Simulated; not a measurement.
# What other settings do to the phonons of AlInH6 (built on the sites of a database entry of AlH3), part 3 of 3

Which inputs matter for the phonons of AlInH6 (built on the sites of a database entry of AlH3), and which break the run?

DFT PBEsol, scalar-relativistic, plane waves, PAW.

So far, highest frequency on the path or at a solved wavevector (cm⁻¹): step 3 (response at finite wavevector) 1771.

The structure was built from a prototype and need not be the compound's stable phase.

## Step 5: Test: first element's mass doubled

The change under test: first element's mass doubled. Force constants stay, and frequencies scale with the masses. Against the base run the input also has a 2×2×2 q mesh, no typed dielectric and Born tensors and a 10×10×10 k mesh.

File input.yaml:

```yaml
crystal:
  lattice:
    - [2.3028980635, 1.3295771717, 4.1594439441]
    - [-2.3028980635, 1.3295771717, 4.1594439441]
    - [0.0, -2.6591592788, 4.1594423665]
  atoms:
    - { symbol: Al, position: [0.0, 0.0, 0.0] }
    - { symbol: In, position: [0.5, 0.5, 0.5] }
    - { symbol: H, position: [0.9165814507, 0.6106356623, 0.2351242683] }
    - { symbol: H, position: [0.2351242683, 0.9165814507, 0.6106356623] }
    - { symbol: H, position: [0.6106356623, 0.2351242683, 0.9165814507] }
    - { symbol: H, position: [0.0834185493, 0.3893643377, 0.7648757317] }
    - { symbol: H, position: [0.7648757317, 0.0834185493, 0.3893643377] }
    - { symbol: H, position: [0.3893643377, 0.7648757317, 0.0834185493] }
kpoints:
  mp_grid: { grid: [10, 10, 10] }
hamiltonian:
  xc: pbesol
scf:
  occupations: { method: fixed }
output:
  eigenvalues: true
phonons:
  method: dfpt
  qmesh: [2, 2, 2]
  temperatures: { t_max: 1000, t_step: 50 }
  qpath:
    path:
      - [[0.0, 0.0, 0.0], [-0.5, -0.5, -0.5], [-0.5, -0.23478539, -0.76521461]]
      - [[-0.23478539, 0.23478539, -0.5], [0.0, 0.0, -0.5], [0.0, 0.0, 0.0], [0.0, 0.36739269, -0.36739269]]
      - [[-0.36739269, 0.0, -0.63260731], [-0.5, 0.0, -0.5], [0.0, 0.0, 0.0]]
    npoints: 10
  masses: [{ species: Al, mass: 53.963 }]
```

Command:

```console
> dft run input.yaml --threads 8 --pin off --max-ram 14336MiB --backend cpu --events-out ev --progress --plain --runs-dir out
```

Numbers of over 12 decimals in the logs are rounded to 6 here.

Output:

```text
[...]
Crystal: 8 atoms, lattice volume = 76.414 Å³
Basis set: ecut = 420 eV, 1513 PW (Γ), exchange–correlation on 72×72×72 points (8 copies of the dense FFT grid, shifted against one another)
Bands: 19, of which v1, the nominal top of the filled ones, is band 11 counted from 1 (10 counted from 0)
Symmetry: 6 space group operations
k-points: 172 of 1000
[...]
SCF iter   1: F=—  HF=-6142.452059 eV  |F-HF|=—  |Δ(HF+E_count)|=         —  Δρ=8.09e-3  dr2=4.10e-2  ethr=1.77e-3  ⟨swp⟩=4.9  Hψ=14691  notcnv=0  defer=1016
[...]
SCF iter   8: F=-6142.438139 eV  HF=-6142.438139 eV  |F-HF|=2.73e-12  |Δ(HF+E_count)|=  1.40e-10  Δρ=6.85e-8  dr2=4.22e-12  ethr=1.00e-12  ⟨swp⟩=9.8  Hψ=23610  notcnv=0
SCF 1 converged in 8 iterations: F = -6142.438139 eV  dr2 = 4.22e-12
[...]
k-points: 504 of 1000 (irreducible under 1 space group operation, time reversal used)
[...]
SCF iter   5: F=-6142.438139 eV  HF=-6142.438139 eV  |F-HF|=5.91e-11  |Δ(HF+E_count)|=  6.18e-11  Δρ=2.52e-7  dr2=7.82e-11  ethr=1.00e-12  ⟨swp⟩=6.6  Hψ=50006  notcnv=0
SCF 2 converged in 5 iterations: F = -6142.438139 eV  dr2 = 7.82e-11
[...]
SCF converged after 8 iterations
Free energy (F): -6142.438139 eV
[...]
Internal energy: -6142.438139 eV  (E = F + TS)
E sigma→0 (E₀):  -6142.438139 eV
Fermi energy:    3.193081 eV
[...]
--- Band table (eV; the first three rows and the last of 172) ---
  k-point 0: bands = [... 7 lower, 0.9880, 0.9880, 3.1931, 3.1931, 3.6847, 7.8957, 7.8957, 8.6482, ... 4 higher]
  k-point 1: bands = [... 7 lower, 0.6104, 0.9726, 2.9921, 3.1127, 4.0088, 7.7226, 7.9303, 8.9028, ... 4 higher]
  k-point 2: bands = [... 7 lower, 0.4829, 0.9483, 2.5389, 2.8558, 4.6182, 7.2842, 7.9894, 8.7153, ... 4 higher]
  k-point 171: bands = [... 7 lower, 1.6376, 1.6376, 1.8114, 1.8114, 6.5521, 6.9525, 9.6831, 9.6831, ... 4 higher]
[...]
ASR residual: 6.716e-5 → 0.000e0 eV/Å²; symmetrization residual: 7.679e-5 eV/Å²
[...]
ε∞ (high-frequency dielectric tensor):
        5.798018     0.000001     0.000000
       -0.000001     5.798018    -0.000000
       -0.000000    -0.000000     6.268674
[...]
Born effective charges Z* (e; rows j = field, columns β = displacement):
    site 0:
         2.70920    0.97837    0.00000
        -0.97837    2.70920   -0.00000
        -0.00000   -0.00000    3.15997
    site 1:
         3.08438   -0.58248   -0.00000
         0.58248    3.08438   -0.00000
         0.00000   -0.00000    3.31441
    site 2:
        -0.67523   -0.06345   -0.01426
         0.06851   -1.25596   -0.48914
         0.05090   -0.49125   -1.07906
    site 3:
        -1.10858   -0.31871    0.43074
        -0.18675   -0.82261    0.23223
         0.39999    0.28971   -1.07906
    site 4:
        -1.11297    0.18421   -0.41648
         0.31617   -0.81822    0.25692
        -0.45089    0.20154   -1.07906
    site 5:
        -0.67523   -0.06345   -0.01426
         0.06851   -1.25596   -0.48914
         0.05090   -0.49125   -1.07906
    site 6:
        -1.10858   -0.31871    0.43074
        -0.18675   -0.82261    0.23223
         0.39999    0.28971   -1.07906
    site 7:
        -1.11297    0.18421   -0.41648
         0.31617   -0.81822    0.25692
        -0.45089    0.20154   -1.07906
  Z* charge neutrality: 1.509e-5 e pre-enforcement
[...]
optical modes at Γ without the LO–TO term, one row a degenerate level:
      ω (cm⁻¹)  modes    IR ((D/Å)²/amu)
        141.22      2             8.9715
        185.11      1             2.9772
        434.00      1            88.5567
        455.16      2             0.0000
        514.82      2            59.4429
        743.45      1             0.0000
        776.13      2            99.4883
        784.87      1             0.0000
        893.19      1             0.0104
        942.38      2             0.0000
       1190.91      2             0.0000
       1480.89      1           108.3282
       1524.18      2           156.4682
[...]
optical modes at Γ + LO–TO along q̂ = [1.0000, 0.0000, 0.0000]:
      ω (cm⁻¹)  modes    IR ((D/Å)²/amu)
[...]
optical modes at Γ + LO–TO along q̂ = [0.0000, 1.0000, 0.0000]:
      ω (cm⁻¹)  modes    IR ((D/Å)²/amu)
[...]
optical modes at Γ + LO–TO along q̂ = [0.0000, 0.0000, 1.0000]:
      ω (cm⁻¹)  modes    IR ((D/Å)²/amu)
[...]
455.16      2             0.0000
        514.82      2            59.4429
        708.54      1            53.0029
        743.45      1             0.0000
        776.13      2            99.4883
        784.87      1             0.0000
        893.23      1             0.0225
        942.38      2             0.0000
       1190.91      2             0.0000
       1524.18      2           156.4682
       1663.07      1           146.6485
       1771.14      1             0.0000
--- Phonons (arbitrary-q DFPT): 4 irreducible q on the 2×2×2 mesh ---
[...]
interpolated dispersion: 74 rows × 24 modes
[...]
```

Run time: 6 min. Hardware: 8 threads of Arm Neoverse V2, shared host; peak memory 2.7 GiB; 46 min of CPU time.

This step gave:

```yaml
sum_rule_residual_before_enforcement: 6.72e-5 eV/Å²
miss_of_the_charge_sum_rule: 1.51e-5 e
mean_frequency: 766.3 cm⁻¹
debye_temperature_second_moment: 1714 K
logarithmic_mean_frequency: 534.1 cm⁻¹
lowest_optical_zone_centre_mode: 141.2 cm⁻¹
mean_high_frequency_dielectric_constant: 5.955
largest_born_charge_third_of_the_trace: 3.161 e
lowest_mode_on_the_q_mesh_acoustic_modes_at_gamma_apart: 60.05 cm⁻¹
zero_point_energy_per_atom: 142.5 meV
heat_capacity_at_300_k: 11.56 J/(mol atoms K)
vibrational_entropy_at_300_k: 12.49 J/(mol atoms K)
edges_of_the_widest_gap_between_branches_on_path_and_mesh: 194.2, 434 cm⁻¹
```

Frequencies (cm⁻¹) solved at each irreducible wavevector; negative means imaginary. Frequencies by wavevector, by row:

```csv
q in reciprocal lattice units,star,mode 1,mode 2,mode 3,mode 4,mode 22,mode 23,mode 24
0 0 0,1,0,0,0,141.2,1524,1524,1771
0 0 -0.5,3,94.5,99,106.2,142.7,1453,1714,1726
0 -0.5 -0.5,3,60,62.6,70.4,168.5,1542,1637,1714
-0.5 -0.5 -0.5,1,90.8,90.8,123.5,144.8,1414,1713,1726
```

With first element's mass doubled the lowest optical mode at Γ goes from 177.2 to 141.2 cm⁻¹ and the highest from 1771.1 to 1771.1 cm⁻¹.

## Step 6: What came out

```yaml
highest_optical_mode_at_the_zone_centre_no_lo_to_term_base: 1771 cm⁻¹
lowest_optical_zone_centre_mode_base: 177 cm⁻¹
highest_optical_mode_at_the_zone_centre_no_lo_to_term_first_element_s_mass_doubled: 1771 cm⁻¹
lowest_optical_zone_centre_mode_first_element_s_mass_doubled: 141 cm⁻¹
```

What this shows: With Fermi-Dirac smearing 1 eV the modes at Γ move by up to 129.0 cm⁻¹, and the result is not to be trusted. With first element's mass doubled the lowest optical mode at Γ goes from 177.2 to 141.2 cm⁻¹ and the highest from 1771.1 to 1771.1 cm⁻¹. The program warns that the interpolation holds no quadrupole term, so branches close to Γ can be off in this crystal. The starting cell was built on a prototype and not taken from a measurement, so the phase need not exist. These are harmonic frequencies at zero temperature: anharmonic shifts, linewidths and thermal expansion are left out.

[Logs are printed without paths, hosts, clocks, repeated set-up lines and the standing remarks that a program may print on its own settings, such as how far it seeks lower states.]

[Hosts, paths, dates, database ids (printed as entryN), source tags and the programs' standing remarks are cut or masked in the printed files.]
